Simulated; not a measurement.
Entries from a set of simulations; values are calculated unless marked as measured.

## Nb(110) / 4.5 Å / 7 layers W(110) / 4.5 Å / Nb(110) under bias

The cell holds 29 atoms: 22 Nb and 7 W. Cell: a = 2.863 Å, b = 2.863 Å, c = 82.061 Å, α = 90.0°, β = 90.0°, γ = 109.5°. It derives from Nb and W. Regions: left lead, 11 atoms (11 Nb); right lead, 11 atoms (11 Nb); film, 7 atoms (7 W). Vacuum lies along c.

```
method                                   : plane-wave DFT, PBE, PAW files; density and current solved under bias between two reservoirs (Landauer), atoms on ideal sites; PAW set soft_1
program                                  : unnamed code
settings of one run                      : cutoff 420 eV, 7×7×1 k-mesh, Fermi-Dirac occupations, smearing width 0.1 eV, lead face Nb(110), film W(110), film layers 7, gap left 4.5 Å, gap right 4.5 Å, PAW set soft 1
cost                                     : 2 runs, 65 min in all on 4 threads of Arm Neoverse V1, shared host (the runs of this entry)
notes                                    : The program’s warnings: xc potential rough in thin density. On every other k-point the current without the probe differs by up to 47 % (at 0.5 V), so the mesh isn’t converged. Spin-orbit coupling is left out, which matters for W.
conductance at 0 V, with the probe       : 1.5e14 S/m²
current density at 0.5 V, with the probe : 5.77e13 A/m²
voltage drop at 0.5 V, with the probe    : 0.473 V
```

With the voltage probe the junction passes 5.8e13 A/m² at 0.5 V and has a conductance of 1.5e14 S/m² at 0 V. With 0.15 G0 per surface cell the junction lies between tunnelling and contact.

[Logs are printed without paths, hosts, clocks, repeated set-up lines and the standing remarks that a program may print on its own settings, such as how far it seeks lower states.]

[Hosts, paths, dates, database ids (printed as entryN), source tags and the programs' standing remarks are cut or masked in the printed files.]
